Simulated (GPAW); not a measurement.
# Cu chain with one B atom in line: current against bias, fitted and tested on a withheld row

System: Cu chain with one B atom in line, 12 Cu and 1 B in the cell. Cell as run: a = 9.000, b = 9.000, c = 29.125 Å, angles 90.0, 90.0, 90.0°, 13 atoms. From the study “Geometry or basis: what sets the conductance of a Cu chain with one B atom in line”.

Method: GPAW LCAO, PAW setups; relaxation of the junction within the symmetry of its start, lead ends held; GPAW LCAO, PAW setups; Landauer transmission from Green's functions with principal layers (ASE), zero bias (GPAW 26.7.0). Settings shared by all rows: DZP basis, PBE, grid spacing 0.2 Å, smearing width 0.1 eV, energies (-2, 2, 0.025) eV, broadening 0.0001 eV, 1×1×3 SCF mesh, 16 k-points along the leads, period 6.9 Å, temperature 300 K. The leads kept an estimated spacing and the cell its length, so the junction may be under some tension or compression. The geometry comes from the orbital basis, which tends to overbind, and kept the symmetry of the start, so a structure of lower symmetry may lie lower. The run had no spin polarisation, so a magnetic state, which chains and small molecules with open shells often have, wasn't tested. The currents use the zero-bias T(E) throughout, which holds only while the bias is small against the distance to the nearest feature.

Current through one cell, from the zero-bias transmission. not self-consistent under bias; the bias window is split evenly.

Results; the value marked ? is withheld:

```tsv
bias (V)	current (μA)
0.1	5.67
0.2	11.34
0.5	28.26
1	?
1.5	79.58
2	103.60
```

Fit the rows given and predict the current at bias = 1 V.

**Law.** With a transmission fixed at zero bias and a window split evenly, the current is odd in the bias: the first term is the conductance and the next ones follow the change of the transmission across the window. In symbols, I = c1 V + c3 V³ + c5 V⁵, with current in μA.

**Fit.** Least squares on 5 rows gives c1 = 57.034, c3 = -2.36 and c5 = 0.26286.

```tsv
bias (V)	computed	fit	computed − fit
0.1	5.67	5.701	-0.031
0.2	11.34	11.388	-0.048
0.5	28.26	28.230	0.030
1.5	79.58	79.582	-0.002
2	103.60	103.600	0.000
```

In this fit the linear term is a conductance of 0.736 G₀ (G₀ = 77.48 μS).

**Prediction.** At bias = 1 V the law predicts 54.937 μA. The computed value is 55.32 μA, 0.383 above the prediction (0.7 % of it). The row lies between fitted rows, so this is an interpolation. The miss is 13 times the rms residual of the fit, 0.029.

Run time: 43 s on 1 thread of Arm Neoverse V1, shared host (GPAW, transmission, PBE, LCAO, Cu12B, 13 atoms, k-mesh 1×1×3, basis dzp, transverse mesh 1×1).

[Logs are printed without paths, hosts, clocks, repeated set-up lines and the standing remarks that a program may print on its own settings, such as how far it seeks lower states.]

[Hosts, paths, dates, database ids (printed as entryN), source tags and the programs' standing remarks are cut or masked in the printed files.]
